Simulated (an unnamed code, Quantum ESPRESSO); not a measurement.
Entries from a set of simulations; values are calculated unless marked as measured.

```cif
data_mgse
_symmetry_space_group_name_H-M 'Fm-3m'
_symmetry_Int_Tables_number 225
_cell_length_a 5.3450
_cell_length_b 5.3450
_cell_length_c 5.3450
_cell_angle_alpha 90.000
_cell_angle_beta 90.000
_cell_angle_gamma 90.000
_cell_volume 152.70
loop_
_atom_site_label
_atom_site_type_symbol
_atom_site_symmetry_multiplicity
_atom_site_Wyckoff_symbol
_atom_site_fract_x
_atom_site_fract_y
_atom_site_fract_z
_atom_site_occupancy
Mg1 Mg 4 a 0.00000 0.00000 0.00000 1
Se1 Se 4 b 0.00000 0.50000 0.00000 1
_calc_subject 'Evanescent states of MgSe, rock salt type, lattice constant set to 5.345 Å'
_calc_method 'plane-wave DFT, PBE, PseudoDojo norm-conserving pseudopotentials (and 2 further levels or steps)'
_calc_program 'Quantum ESPRESSO 7.5 and the unnamed code'
_calc_settings_of_one_run 'cutoff 78 Ry, fixed occupations, nbnd 30, SCF threshold 1.00e-9 Ry, dojo-sr-pbe-0.4.1-standard potentials, 6×6×6 k-mesh'
_calc_notes 'The structure was built from a prototype and need not be the compound’s stable phase. A semilocal gap is too small, often by a third to a half and by more in narrow-gap crystals, so real barriers decay faster. Spin-orbit coupling is left out; depending on the atoms that carry the levels of interest, it can split and shift them by tens to hundreds of meV.'
_calc_gap_on_the_scf_mesh '1.91 eV'
_calc_smallest_kappa_at_mid_gap_among_the_four_k_points_at_the_zone_centre '0.169 Å⁻¹'
_calc_peak_of_the_smallest_kappa_in_the_stop_band_at_the_zone_centre '0.180 Å⁻¹'
_calc_peak_of_the_smallest_kappa_in_the_stop_band_at_1_over_2_0 '0.282 Å⁻¹'
_calc_peak_of_the_smallest_kappa_in_the_stop_band_at_1_over_2_1_over_2 '0.278 Å⁻¹'
_calc_peak_of_the_smallest_kappa_in_the_stop_band_at_1_over_4_0 '0.304 Å⁻¹'
_calc_energy_of_the_peak_at_the_zone_centre_over_the_highest_filled_level '1.38 eV'
_calc_peak_at_the_zone_centre_by_dft '0.180 Å⁻¹'
```

Measured cost of this study's runs, whether or not they are used above (PBE, MgSe, 4 atoms), on shared hosts:

| program | run | k-mesh | cutoff | hardware | wall time |
| --- | --- | --- | --- | --- | --- |
| unnamed code | SCF and transmission | 6×6×6 | 420 eV | 2 threads of Arm Neoverse N1 | 40 s |

Each time is that of one step. Some steps read the files of earlier runs, which need not all be listed here.

[Logs are printed without paths, hosts, clocks, repeated set-up lines and the standing remarks that a program may print on its own settings, such as how far it seeks lower states.]

[Hosts, paths, dates, database ids (printed as entryN), source tags and the programs' standing remarks are cut or masked in the printed files.]

[Maps of the electrostatic potential energy from the unnamed code leave out the sawtooth potential of an applied field or a dipole correction, so their vacuum need not be flat; planar profiles and work functions include it.]
